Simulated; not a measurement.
## Scatterers in a linear C chain

Wanted: T(E), conductance and thermopower of the chain with each of a few defects.

Method: DFT LDA, plane waves, PAW; relaxation of a chain's period, in the first sound run; inputs show where later runs differ.

## (1) Set-up

The cell holds 1 atom: 1 C. Its edges and angles: a = 7.500 Å, b = 7.500 Å, c = 1.414 Å, α = 90.0°, β = 90.0°, γ = 90.0°. Vacuum lies along a and b. The structure's axis is c.

## (2) Relaxing the period

Band widths follow the bond lengths, so the chain is relaxed first. The atoms and the third cell vector are free; the box across stays fixed as vacuum. Moments are seeded so that a magnetic state can form if it lies lower. A Fermi-Dirac smearing is set since the result may be a metal. The pressure printed is a third of the stress's trace over the whole box, vacuum included; only the stress along the axis is relaxed.

input.yaml reads:

```yaml
crystal:
  lattice:
    - [7.5, 0.0, 0.0]
    - [0.0, 7.5, 0.0]
    - [0.0, 0.0, 1.4136]
  atoms:
    - { symbol: C, position: [0.5, 0.5, 0.0], spin: 0.3 }
magnetization:
  spin_polarized: true
kpoints:
  mp_grid: { grid: [1, 1, 57] }
scf:
  occupations: { method: fermi_dirac, width: 0.05 }
hamiltonian:
  xc: lda
relax:
  cell: { fix: [a, b, alpha, beta, gamma] }
  max_steps: 60
```

On the command line:

```sh
$ dft run input.yaml --threads 4 --pin off --max-ram 8192MiB --backend cpu --events-out ev --progress --plain --runs-dir out
```

Numbers of over 12 decimals in the logs are rounded to 6 here.

Log:

```text
Engine: dft, x86_64-unknown-linux-gnu
Pseudopotentials: kind: paw
Pseudopotential: C, paw, valence charge 4, recommended cutoff 420 eV (normal), C.paw
Functional definition: SPW92
  exchange = slater_x
  correlation = pw_c
Crystal: 1 atoms, lattice volume = 79.515 Å³
Basis set: ecut = 420 eV, 1581 PW (Γ)
Bands: 7, of which v1, the nominal top of the filled ones, is band 2 counted from 1 (1 counted from 0)
Symmetry: 16 space group operations
Space group: P4/mmm (ITA 123), of the structure as read, at distance tolerance 4.3e-5 Å
Magnetic group: BNS 123.339 (UNI 999), of the structure as read, at distance tolerance 4.3e-5 Å
k-points: 29 of 57
Non-local potential: C, projectors of the file, l = 0: 2, l = 1: 2, l = 2: 1
PAW form: soft (Blöchl's): semilocal exchange-correlation on the pseudo side does not see the compensation charge
PAW frozen core: C, regenerated for the run's functional, and the local potential with it (the file was generated under x = pbe(κ = 0.804, μ = 0.219515), c = pbe(β = 0.066725))
PAW one-centre angular grid: C, 110 points (default); XC on 64 Gauss nodes
Initial density: superposition of atomic densities (neutral atoms: chi_scale 0, normalization atom)
Starting moments: Σ|m| = 0.3 μB on 1 of 1 site
Initial wavefunctions: pseudopotential atomic-orbital guess
Functional: x = slater, c = lda
SCF iter   1: F=—  HF=-241.467321 eV  |F-HF|=—  |Δ(HF+E_count)|=         —  Δρ=2.03e-2 (↑1.39e-2 ↓2.03e-2)  dr2=7.58e-1  dr2_m=2.92e-2  M=0.040 μB ∫|m|=0.042 μB  β_m=0.30  ethr=3.10e-3  ⟨swp⟩=6.2  Hψ=3231  notcnv=0
preconditioner: auto → none  [insulator: Δε(μ)=0.420 eV  Ē_g=16.344 eV  σ=0.050 eV  W_gap=0.54  n_scr=8 (ndim 8)  ℏωp=7.3 eV  f_vac=0.680  D(μ)=0.40/eV (n_scr^D=4)  ε∞_Penn≈1.2]
SCF iter   2: F=—  HF=-241.254797 eV  |F-HF|=—  |Δ(HF+E_count)|=   2.13e-1  Δρ=1.23e-2 (↑8.53e-3 ↓1.23e-2)  dr2=2.15e-1  dr2_m=1.55e-2  M=0.035 μB ∫|m|=0.037 μB  β_m=0.30  ethr=3.10e-3  ⟨swp⟩=2.8  Hψ=1192  notcnv=0  defer=30
SCF iter   3: F=—  HF=-241.186367 eV  |F-HF|=—  |Δ(HF+E_count)|=   6.84e-2  Δρ=4.55e-3 (↑4.55e-3 ↓3.76e-3)  dr2=8.25e-3  dr2_m=7.94e-3  M=0.034 μB ∫|m|=0.034 μB  β_m=0.30  ethr=3.10e-3  ⟨swp⟩=2.1  Hψ=728  notcnv=0  defer=30
SCF iter   4: F=—  HF=-241.189101 eV  |F-HF|=—  |Δ(HF+E_count)|=   2.73e-3  Δρ=2.62e-3 (↑2.16e-3 ↓2.62e-3)  dr2=5.01e-4  dr2_m=4.09e-3  M=0.032 μB ∫|m|=0.032 μB  β_m=0.30  ethr=2.06e-4  ⟨swp⟩=2.7  Hψ=700  notcnv=0  defer=42
SCF iter   5: F=—  HF=-241.190614 eV  |F-HF|=—  |Δ(HF+E_count)|=   1.51e-3  Δρ=1.77e-3 (↑1.77e-3 ↓1.75e-3)  dr2=6.25e-6  dr2_m=2.25e-3  M=0.028 μB ∫|m|=0.029 μB  β_m=0.30  ethr=1.25e-5  ⟨swp⟩=2.1  Hψ=482  notcnv=0  defer=42
SCF iter   6: F=—  HF=-241.191541 eV  |F-HF|=—  |Δ(HF+E_count)|=   9.28e-4  Δρ=1.34e-3 (↑1.32e-3 ↓1.34e-3)  dr2=6.28e-7  dr2_m=1.29e-3  M=0.025 μB ∫|m|=0.025 μB  β_m=0.30  ethr=1.56e-7  ⟨swp⟩=2.1  Hψ=538  notcnv=0  defer=40
SCF iter   7: F=—  HF=-241.192066 eV  |F-HF|=—  |Δ(HF+E_count)|=   5.24e-4  Δρ=1.03e-3 (↑1.03e-3 ↓1.03e-3)  dr2=6.24e-10  dr2_m=7.72e-4  M=0.021 μB ∫|m|=0.021 μB  β_m=0.30  ethr=2.50e-9  ⟨swp⟩=5.3  Hψ=1066  notcnv=0
Mixer restart at iter 7: flushing history
spin-set hold released at iteration 7 (site moments contracting): the magnetisation degrees of freedom join the quasi-Newton model from the next iteration; the mixer history was flushed
SCF iter   8: F=—  HF=-241.192381 eV  |F-HF|=—  |Δ(HF+E_count)|=   3.15e-4  Δρ=8.09e-4 (↑8.09e-4 ↓8.08e-4)  dr2=3.18e-10  dr2_m=4.77e-4  M=0.018 μB ∫|m|=0.018 μB  β_m=0.59  ethr=1.56e-11  ⟨swp⟩=5.0  Hψ=1026  notcnv=0
SCF iter   9: F=—  HF=-241.192921 eV  |F-HF|=—  |Δ(HF+E_count)|=   5.40e-4  Δρ=1.66e-4 (↑1.66e-4 ↓1.66e-4)  dr2=2.85e-12  dr2_m=2.00e-5  M=0.004 μB ∫|m|=0.004 μB  β_m=0.82  ethr=7.96e-12  ⟨swp⟩=5.8  Hψ=1144  notcnv=0
SCF iter  10: F=—  HF=-241.192948 eV  |F-HF|=—  |Δ(HF+E_count)|=   2.71e-5  Δρ=1.97e-5 (↑1.97e-5 ↓1.97e-5)  dr2=7.81e-13  dr2_m=2.83e-7  M=0.000 μB ∫|m|=0.000 μB  β_m=0.91  ethr=1.00e-12  ⟨swp⟩=4.8  Hψ=1008  notcnv=0
SCF iter  11: F=—  HF=-241.192948 eV  |F-HF|=—  |Δ(HF+E_count)|=   2.10e-7  Δρ=1.82e-6 (↑1.82e-6 ↓1.80e-6)  dr2=6.16e-13  dr2_m=2.38e-9  M=-0.000 μB ∫|m|=0.000 μB  β_m=0.96  ethr=1.00e-12  ⟨swp⟩=4.0  Hψ=915  notcnv=0
SCF iter  12: F=—  HF=-241.192948 eV  |F-HF|=—  |Δ(HF+E_count)|=   2.82e-9  Δρ=2.06e-7 (↑2.06e-7 ↓1.92e-7)  dr2=4.80e-13  dr2_m=2.88e-11  M=0.000 μB ∫|m|=0.000 μB  β_m=0.93  ethr=1.00e-12  ⟨swp⟩=2.6  Hψ=761  notcnv=0
SCF iter  13: F=-241.192948 eV  HF=-241.192948 eV  |F-HF|=0.00e0  |Δ(HF+E_count)|=  4.10e-11  Δρ=2.31e-8 (↑1.36e-8 ↓2.31e-8)  dr2=2.72e-13  dr2_m=2.18e-13  M=0.000 μB ∫|m|=0.000 μB  ethr=1.00e-12  ⟨swp⟩=1.5  Hψ=617  notcnv=0
WARN: the starting moments were not kept: the SCF closed with an absolute magnetisation of 6.6e-7 μB, where they sum to 0.3 μB in size (1 site). That is at most 0.1 of that sum. Measured as dr2_m measures the in/out step, that magnetisation stands 3.2e-13 eV from none, at or under the dr2_threshold of 1.0e-7 eV: it is no larger than a step whose dr2_m would equal this threshold. The system may hold no moment; this SC [...]
SCF 1 converged in 13 iterations: F = -241.192948 eV  dr2 = 2.72e-13
  greatest PAW one-centre occupation: 0.621 electrons in one spin orbital (limit 2), on the C atom at site 0 (counted from 0), in its partial waves of l = 0
relax step   1: F+E_penalty+E_count = -241.19294804 eV  Δ(F+E_penalty+E_count) = +0.000e0 eV  max|allowed force component| = 0.000e0 eV/Å  Δτ_max = 0.0000 Å  P = -7.037 GPa  Ω = 79.515 Å³  fix = [a, b, alpha, beta, gamma]  reactions: a +0.015, b +0.015 GPa  (13 SCF iters, dr2 threshold 1.00e-7 eV, accepted)
Crystal: 1 atoms, lattice volume = 75.589 Å³
Basis set: ecut = 420 eV, 1501 PW (Γ)
Initial density: handed on by an earlier stage of this run
Starting moments: Σ|m| = 0.3 μB on 1 of 1 site; this step starts from the density that it was given
Initial wavefunctions: those handed on with the density
iter 1 solved again at ethr=1.86e-3 eV; its pass at ethr=3.10e-3 eV (dr2=7.43e-2 eV) is discarded
SCF iter   1: F=—  HF=-241.648950 eV  |F-HF|=—  |Δ(HF+E_count)|=         —  Δρ=5.09e-3 (↑4.64e-3 ↓5.09e-3)  dr2=7.54e-2  dr2_m=8.55e-5  M=0.005 μB ∫|m|=0.005 μB  β_m=0.30  ethr=1.86e-3  ⟨swp⟩=1.0  Hψ=4221  notcnv=0
preconditioner: auto → none  [insulator: Δε(μ)=0.641 eV  Ē_g=18.660 eV  σ=0.050 eV  W_gap=0.72  n_scr=8 (ndim 8)  ℏωp=8.5 eV  f_vac=0.716  D(μ)=0.52/eV (n_scr^D=4)  ε∞_Penn≈1.2]
[...]
SCF iter   5: F=—  HF=-241.778466 eV  |F-HF|=—  |Δ(HF+E_count)|=   5.93e-7  Δρ=2.15e-5 (↑2.15e-5 ↓1.94e-5)  dr2=1.53e-8  dr2_m=2.69e-7  M=0.001 μB ∫|m|=0.001 μB  β_m=0.91  ethr=2.50e-9  ⟨swp⟩=3.3  Hψ=1354  notcnv=0
iter 6 did not close the SCF: its close was put off for a magnetic moment that had not settled (scf_convergence_deferred on its scf_iter line)
SCF iter   6: F=-241.778466 eV  HF=-241.778466 eV  |F-HF|=4.48e-9  |Δ(HF+E_count)|=   3.60e-7  Δρ=4.23e-6 (↑2.99e-6 ↓4.23e-6)  dr2=2.84e-9  dr2_m=8.06e-9  M=0.000 μB ∫|m|=0.000 μB  β_m=0.95  ethr=3.82e-10  ⟨swp⟩=3.8  Hψ=915  notcnv=0
iter 7 did not close the SCF: its close was put off for a magnetic moment that had not settled (scf_convergence_deferred on its scf_iter line)
SCF iter   7: F=-241.778466 eV  HF=-241.778466 eV  |F-HF|=2.41e-11  |Δ(HF+E_count)|=   1.02e-8  Δρ=1.35e-7 (↑1.35e-7 ↓1.14e-7)  dr2=3.50e-11  dr2_m=4.61e-12  M=0.000 μB ∫|m|=0.000 μB  β_m=0.98  ethr=7.10e-11  ⟨swp⟩=1.3  Hψ=1121  notcnv=0
SCF iter   8: F=-241.778466 eV  HF=-241.778466 eV  |F-HF|=5.68e-14  |Δ(HF+E_count)|=  9.86e-12  Δρ=5.85e-9 (↑5.85e-9 ↓5.45e-9)  dr2=6.90e-14  dr2_m=1.13e-14  M=0.000 μB ∫|m|=0.000 μB  ethr=1.00e-12  ⟨swp⟩=1.0  Hψ=1098  notcnv=0
the starting moments were not kept: the SCF closed with an absolute magnetisation of 8.6e-8 μB, where they sum to 0.3 μB in size (1 site). That is at most 0.1 of that sum. Measured as dr2_m measures the in/out step, that magnetisation stands 4.2e-15 eV from none, at or under the dr2_threshold of 1.0e-7 eV: it is no larger than a step whose dr2_m would equal this threshold.
SCF 3 converged in 8 iterations: F = -241.778466 eV  dr2 = 6.90e-14
  greatest PAW one-centre occupation: 0.692 electrons in one spin orbital (limit 2), on the C atom at site 0 (counted from 0), in its partial waves of l = 0
relax step   3: F+E_penalty+E_count = -241.77846634 eV  Δ(F+E_penalty+E_count) = -1.628e-1 eV  max|allowed force component| = 0.000e0 eV/Å  Δτ_max = 0.0000 Å  P = +0.061 GPa  Ω = 71.712 Å³  energy of the carried Pulay correction = +3.046e-3 eV  fix = [a, b, alpha, beta, gamma]  reactions: a +0.034, b +0.034 GPa  (8 SCF iters, dr2 threshold 1.00e-7 eV, accepted)
[...]
relax step   4: F+E_penalty+E_count = -241.77846411 eV  Δ(F+E_penalty+E_count) = +2.230e-6 eV  max|allowed force component| = 0.000e0 eV/Å  Δτ_max = 0.0000 Å  P = +0.021 GPa  Ω = 71.743 Å³  energy of the carried Pulay correction = +3.034e-3 eV  fix = [a, b, alpha, beta, gamma]  reactions: a +0.034, b +0.034 GPa  (6 SCF iters, dr2 threshold 3.32e-8 eV, accepted)
Initial wavefunctions: pseudopotential atomic-orbital guess (no wavefunctions were taken with the density)
iter 1 solved again at ethr=1.02e-7 eV; its pass at ethr=3.10e-3 eV (dr2=4.08e-6 eV) is discarded
SCF iter   1: F=—  HF=-241.776718 eV  |F-HF|=—  |Δ(HF+E_count)|=         —  Δρ=8.22e-5 (↑8.22e-5 ↓8.22e-5)  dr2=1.90e-6  dr2_m=1.77e-13  M=-0.000 μB ∫|m|=0.000 μB  β_m=0.30  ethr=1.02e-7  ⟨swp⟩=3.2  Hψ=4443  notcnv=0
preconditioner: auto → none  [insulator: Δε(μ)=0.750 eV  Ē_g=19.350 eV  σ=0.050 eV  W_gap=0.75  n_scr=12 (ndim 8)  ℏωp=8.8 eV  f_vac=0.734  D(μ)=0.53/eV (n_scr^D=4)  ε∞_Penn≈1.2]
SCF iter   2: F=—  HF=-241.776719 eV  |F-HF|=—  |Δ(HF+E_count)|=   5.46e-7  Δρ=5.73e-5 (↑5.73e-5 ↓5.73e-5)  dr2=8.81e-7  dr2_m=6.14e-14  M=-0.000 μB ∫|m|=0.000 μB  β_m=0.62  ethr=4.74e-8  ⟨swp⟩=1.0  Hψ=406  notcnv=0
SCF iter   3: F=—  HF=-241.776719 eV  |F-HF|=—  |Δ(HF+E_count)|=   3.16e-7  Δρ=2.82e-6 (↑2.82e-6 ↓2.82e-6)  dr2=2.01e-9  dr2_m=1.92e-13  M=-0.000 μB ∫|m|=0.000 μB  β_m=0.64  ethr=2.20e-8  ⟨swp⟩=1.1  Hψ=419  notcnv=0
SCF iter   4: F=—  HF=-241.776719 eV  |F-HF|=—  |Δ(HF+E_count)|=   5.46e-9  Δρ=4.17e-7 (↑4.16e-7 ↓4.17e-7)  dr2=2.08e-10  dr2_m=2.31e-15  M=-0.000 μB ∫|m|=0.000 μB  β_m=0.82  ethr=5.02e-11  ⟨swp⟩=2.0  Hψ=518  notcnv=0
SCF iter   5: F=—  HF=-241.776719 eV  |F-HF|=—  |Δ(HF+E_count)|=  1.07e-11  Δρ=2.44e-7 (↑2.38e-7 ↓2.44e-7)  dr2=1.23e-10  dr2_m=7.40e-15  M=-0.000 μB ∫|m|=0.000 μB  β_m=0.70  ethr=5.20e-12  ⟨swp⟩=2.0  Hψ=524  notcnv=0
SCF iter   6: F=—  HF=-241.776719 eV  |F-HF|=—  |Δ(HF+E_count)|=  4.32e-11  Δρ=1.05e-7 (↑1.01e-7 ↓1.05e-7)  dr2=2.09e-11  dr2_m=2.87e-15  M=-0.000 μB ∫|m|=0.000 μB  β_m=0.85  ethr=3.08e-12  ⟨swp⟩=1.7  Hψ=504  notcnv=0
SCF iter   7: F=-241.776719 eV  HF=-241.776719 eV  |F-HF|=1.25e-12  |Δ(HF+E_count)|=  8.19e-12  Δρ=2.91e-8 (↑2.74e-8 ↓2.91e-8)  dr2=1.58e-12  dr2_m=5.46e-16  M=-0.000 μB ∫|m|=0.000 μB  ethr=1.00e-12  ⟨swp⟩=5.1  Hψ=1054  notcnv=0
the starting moments were not kept: the SCF closed with an absolute magnetisation of 8.1e-9 μB, where they sum to 0.3 μB in size (1 site). That is at most 0.1 of that sum. Measured as dr2_m measures the in/out step, that magnetisation stands 6.3e-17 eV from none, at or under the dr2_threshold of 1.0e-11 eV: it is no larger than a step whose dr2_m would equal this threshold.
SCF 5 converged in 7 iterations: F = -241.776719 eV  dr2 = 1.58e-12
relax step   5: F+E_penalty+E_count = -241.77671885 eV  Δ(F+E_penalty+E_count) = +1.745e-3 eV  max|allowed force component| = 0.000e0 eV/Å  Δτ_max = 0.0000 Å  P = -0.009 GPa  Ω = 71.743 Å³  fix = [a, b, alpha, beta, gamma]  reactions: a +0.010, b +0.010 GPa  stress off target by 4.52e-2 GPa on what of the cell is left free  SCF on the basis re-selected at this cell (its energy is not comparable with the rows above)  (7 SCF iters)
basis re-selected at this cell: Δ(F+E_penalty+E_count) = +1.745e-3 eV, ΔP = -0.030 GPa vs the last step (what re-selecting the basis moved, of the pressure what is left beyond the Pulay correction that the steps carried, after the strain that the cell walked since its last selection, with what the two solves' SCF thresholds leave and, on support functions, any second-order correction that the steps lacked; it is no measure of the basis error at this ecutwfc). The dense FFT grid was sized anew with the basis: this SCF ran on 54×54×9 points, the steps before it on 54×54×10, so part of this shift can come from that change (see relax.cell in the input reference). [rest of the remark cut]
SCF converged after 7 iterations
Magnetization: -0.0000 μB (2.0000 up, 2.0000 down)
Absolute magnetization: 0.0000 μB (∫|ρ↑−ρ↓|, with the PAW one-centre terms)
Spin contamination: 0.0000 ħ² per cell (⟨S²⟩ above its minimum at these occupations)
Per-site moments (μB) at R_I (Å): [(-3.84031275572536e-9, 0.526112)]
Free energy (F): -241.776719 eV
Harris-Foulkes:  -241.776719 eV  (|F-HF|=1.25e-12)
Internal energy: -241.772773 eV  (E = F + TS)
E sigma→0 (E₀):  -241.774746 eV
Entropy (-TS):   -0.003946 eV (-3.946 meV/atom)
Fermi energy:    -4.138017 eV
--- Per-component energies (eV) ---
  E_band       = -48.871845
  E_kinetic    = 88.788845
  E_local      = -466.304326  (includes V_loc(G=0)·N_el)
  E_nonlocal   = 29.195934
  E_hartree    = 182.175569
  E_xc         = -46.028794
  E_vxc        = -57.108956  (∫ρ·V_xc dr)
  E_paw        = -92.013314  (= ΣΔE_a)
  E_vpaw       = -7.794508  (= ΣTr[D̂ρ^β])
  E_aug_tail   = 0.000010  (compensation charges beyond the density's cutoff)
  E_ewald      = 62.350472
  E_core_change = 0.062833  (= ΣΔE_core)
  E_smearing   = -0.003946  (= −TS)
  E_closure    = 0.000000  (closes the sum)
  Σ components = -241.776719   (vs F -241.776719, Δ=0.00e0)
--- Forces (eV/Å), atoms counted from 1 ---
  atom   1  C      0.00000000     0.00000000     0.00000000
  max |Σ_I F_I| component: 1.58e-30 eV/Å
--- Stress (GPa, compression-positive) ---
        0.009557       0.000000       0.000000
        0.000000       0.009557       0.000000
        0.000000       0.000000      -0.045202
  P = ⅓ Tr σ = -0.0087 GPa (-0.087 kbar)
--- Relaxed structure (4 steps of the walk, 4 accepted, 1 SCFs on fresh bases) ---
  F+E_penalty+E_count = -241.77671885 eV   max|allowed force component| = 0.000e0 eV/Å   (the final SCF, on the basis selected at the relaxed cell)
  cell:  # Å, volume = 71.7425 Å³
    - [7.5, 0.0, 0.0]
    - [0.0, 7.5, 0.0]
    - [0.0, 0.0, 1.275422]
  atoms:
    - { symbol: C, position: [0.5, 0.5, 0.0] }
```

Run time: 4 s. Hardware: 4 threads of Intel Xeon Platinum 8488C (Sapphire Rapids), shared host; peak memory 0.35 GiB.

Step by step:

| step | energy less that of the first step (eV) | largest force component (eV/Å) | pressure (GPa) | volume (Å³) |
| --- | --- | --- | --- | --- |
| 1 | 0.0000 | 0.0000 | -7.04 | 79.52 |
| 2 | -0.4227 | 0.0000 | -4.19 | 75.59 |
| 3 | -0.5855 | 0.0000 | 0.06 | 71.71 |
| 4 | -0.5855 | 0.0000 | 0.02 | 71.74 |
| 5* | -0.5838 | 0.0000 | -0.01 | 71.74 |

Relaxation steps marked * repeat the geometry before them on a plane-wave basis chosen anew for their cell, so energy and pressure can jump there.

| cell as run | before | after | change |
| --- | --- | --- | --- |
| c (Å) | 1.414 | 1.275 | -9.8 % |

The relaxed structure:

```cif
data_structure
_symmetry_space_group_name_H-M 'P 1'
_symmetry_Int_Tables_number 1
_cell_length_a 7.5000
_cell_length_b 7.5000
_cell_length_c 1.2754
_cell_angle_alpha 90.000
_cell_angle_beta 90.000
_cell_angle_gamma 90.000
_cell_volume 71.74
loop_
_atom_site_label
_atom_site_type_symbol
_atom_site_fract_x
_atom_site_fract_y
_atom_site_fract_z
_atom_site_occupancy
C1 C 0.50000 0.50000 0.00000 1
```

This step gave:

| Item | Value |
| --- | --- |
| energy at zero smearing | -241.7747 eV |
| cell length along the wire | 1.275 Å |

The cell's length comes to 1.275 Å with no moment.

## (3) The perfect wire

This step: DFT LDA, plane waves, PAW; channels and complex bands of a perfect chain.

At the relaxed period the Bloch states of the perfect chain are found at each energy: those that move forward count the open channels, and those that decay describe how a disturbance dies away inside the wire itself. An energy step of 0.035 eV is under the 0.039 eV that the program asks for its thermal average at 300 K.

input.yaml reads:

```yaml
crystal:
  lattice:
    - [7.5, 0.0, 0.0]
    - [0.0, 7.5, 0.0]
    - [0.0, 0.0, 1.2754223392]
  atoms:
    - { symbol: C, position: [0.5, 0.5, 0.0] }
kpoints:
  mp_grid: { grid: [1, 1, 63] }
scf:
  occupations: { method: fermi_dirac, width: 0.05 }
hamiltonian:
  xc: lda
output:
  transmission:
    e_range: [-2, 2]
    de: 0.035
    kmesh: [1, 1]
    reduced_basis: true
    leads: [[0, 0]]
```

Log:

```text
[...]
Crystal: 1 atoms, lattice volume = 71.743 Å³
Basis set: ecut = 420 eV, 1389 PW (Γ)
Bands: 6, of which v1, the nominal top of the filled ones, is band 2 counted from 1 (1 counted from 0)
Symmetry: 16 space group operations
[...]
k-points: 32 of 63
[...]
SCF iter   1: F=—  HF=-241.775302 eV  |F-HF|=—  |Δ(HF+E_count)|=         —  Δρ=4.65e-3  dr2=5.56e-3  ethr=1.77e-3  ⟨swp⟩=5.7  Hψ=1652  notcnv=0
[...]
SCF iter   6: F=-241.777108 eV  HF=-241.777108 eV  |F-HF|=1.11e-11  |Δ(HF+E_count)|=   1.85e-9  Δρ=1.15e-7  dr2=9.76e-12  ethr=7.60e-12  ⟨swp⟩=3.0  Hψ=816  notcnv=0
SCF 1 converged in 6 iterations: F = -241.777108 eV  dr2 = 9.76e-12
[...]
transmission: 2 of 12 steps passed
transmission: 4 of 12 steps passed
[...]
transmission: 12 of 12 steps passed
SCF converged after 6 iterations
Free energy (F): -241.777108 eV
[...]
Internal energy: -241.773538 eV  (E = F + TS)
E sigma→0 (E₀):  -241.775323 eV
Entropy (-TS):   -0.003571 eV (-3.571 meV/atom)
Fermi energy:    -3.896589 eV
[...]
--- Band table (eV; the first three rows and the last of 32) ---
[...]
--- Transmission ---
  basis      : 497 plane waves across, 2 finite elements along
  points     : 1, standing for a mesh of 1 x 1
  filling    : by the input's occupations and mesh, since the crystals that have channels conduct as metals do. If one of these is a semiconductor, that mesh has misplaced its level
  energies   : 115 from -2.000000 to 1.990000 eV about the Fermi level, 0.035000 eV apart; the leads are filled to 0.000000 eV, and channels, transmission and decay are at -0.005000 eV
  crystal 0  : C1, at the sites [0, 0], period 1.2754 Å: whole cells are its period
    offset         : up to 0.0000 Å between an atom of the period and one for which it stands
    filled         : 114.2 meV over the level at which it is neutral
    channels       : 2.000000e0 a spin
    conductance    : 2.7549e14 S/m² at 300 K; may be off by some 0.0 % by where its bands' edges are placed, 0.0 % from the distance to neutral
```

Elapsed: 4.3 s, on 4 threads; peak memory 0.38 GiB; 13 s of CPU time.

Numbers from this step:

| Quantity | Value |
| --- | --- |
| energy at zero smearing | -241.7753 eV |
| channels at the energy nearest the Fermi level, one spin | 2 |
| conductance of the lead as this run defines it | 2.000 G₀ |
| band gap | 0 eV |

The open channels of the lead, one spin stays at 2 for energy from -2 to 1.99 eV.

The slowest values at each energy, most degenerate partners merged, listed up to 1.5 1/Å. The Im kz of the slowest decaying states by energy, zero at the Fermi level:

| energy (eV) | decay 1 (Å⁻¹) | decay 2 (Å⁻¹) | decay 3 (Å⁻¹) | decay 4 (Å⁻¹) |
| --- | --- | --- | --- | --- |
| -2.000 | 0.925 | 1.30 | 1.49 | - |
| -1.790 | 0.927 | 1.27 | 1.47 | - |
| -1.615 | 0.929 | 1.26 | 1.45 | - |
| -1.405 | 0.93 | 1.23 | 1.43 | 1.48 |
| -1.195 | 0.931 | 1.21 | 1.42 | 1.46 |
| -0.985 | 0.931 | 1.19 | 1.40 | 1.44 |
| -0.810 | 0.931 | 1.17 | 1.38 | 1.43 |
| -0.600 | 0.931 | 1.14 | 1.36 | 1.41 |
| -0.390 | 0.930 | 1.12 | 1.34 | 1.39 |
| -0.215 | 0.929 | 1.09 | 1.32 | 1.37 |
| -0.005 | 0.927 | 1.07 | 1.30 | 1.35 |
| 0.205 | 0.925 | 1.04 | 1.28 | 1.33 |
| 0.415 | 0.922 | 1.01 | 1.26 | 1.31 |
| 0.590 | 0.920 | 0.989 | 1.24 | 1.29 |
| 0.800 | 0.916 | 0.960 | 1.22 | 1.27 |
| 1.010 | 0.912 | 0.930 | 1.19 | 1.25 |
| 1.185 | 0.904 | 0.909 | 1.17 | 1.23 |
| 1.395 | 0.872 | 0.904 | 1.15 | 1.21 |
| 1.605 | 0.838 | 0.899 | 1.13 | 1.18 |
| 1.815 | 0.804 | 0.893 | 1.10 | 1.16 |

By hand: the program gives 2.7549 × 10^14 S/m² over the cell's cross-section of 56.25 Å² = 5.625 × 10^-19 m², so one cell conducts 1.550 × 10^-4 S. Divided by G0 = 2e²/h = 7.748 × 10^-5 S this is 2.00 G0, a resistance of 6.45 kΩ.

At the computed energy nearest the Fermi level there are 2 channels a spin, and the thermal average gives 2.00 G₀.

(Continued in part 2 of 5.)

[Logs are printed without paths, hosts, clocks, repeated set-up lines and the standing remarks that a program may print on its own settings, such as how far it seeks lower states.]

[Hosts, paths, dates, database ids (printed as entryN), source tags and the programs' standing remarks are cut or masked in the printed files.]
